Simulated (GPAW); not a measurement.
Si2WN4 (MoSi2N4-type monolayer), treated twice.

The cell holds 7 atoms: 1 W, 4 N and 2 Si. Cell: a = 2.872 Å, b = 2.872 Å, c = 18.000 Å, α = 90.0°, β = 90.0°, γ = 120.0°. Vacuum lies along c.

```xyz
7
Lattice="2.8719 0.0000 0.0000 -1.4360 2.4871 0.0000 0.0000 0.0000 18.0000" Properties=species:S:1:pos:R:3
W     0.0000    0.0000    9.0000
N     0.0000    1.6581   10.2339
N     0.0000    1.6581    7.7661
Si    0.0000    1.6581   11.9693
Si    0.0000    1.6581    6.0307
N     1.4360    0.8290   12.4719
N     1.4360    0.8290    5.5281
```

The structure was relaxed with LDA. The runs that relaxed it are not among those shown. Spin-orbit coupling is left out unless a run names it.

The first (GPAW, one-shot HSE06 on LDA, PAW, 9×9×1 mesh, static) moved the gap on the mesh from 2.07 eV to 2.75 eV.

Q: What gap does the second give (GPAW, one-shot Hartree-Fock on LDA, PAW, 9×9×1 mesh, static)?

7.25 eV, that is +4.51 eV from the first. Without screening, exchange opens the gap far too much.

Measured cost of this study's runs, whether or not they are used above (GPAW, Si2WN4, 7 atoms, cutoff 600 eV), all on 4 MPI ranks of Arm Neoverse V2, shared host:

| run | level | k-mesh | wall time |
| --- | --- | --- | --- |
| SCF | LDA | 12×12×1 | 19 s |
| hybrid levels | HSE06 on LDA | 9×9×1 | 6.7 s |
| hybrid levels | Hartree-Fock on LDA | 9×9×1 | 6.9 s |

Each time is that of one step. Some steps read the files of earlier runs, which need not all be listed here.

[Paths, hosts, dates, memory and timing lines, banners, echoed tables and standing remarks are left out of the program output.]

[Logs are printed without paths, hosts, clocks, repeated set-up lines and the standing remarks that a program may print on its own settings, such as how far it seeks lower states.]

[Runs of the session that timed out or met a known fault of the program may be left out.]

[Hosts, paths, dates, database ids (printed as entryN), source tags and the programs' standing remarks are cut or masked in the printed files.]
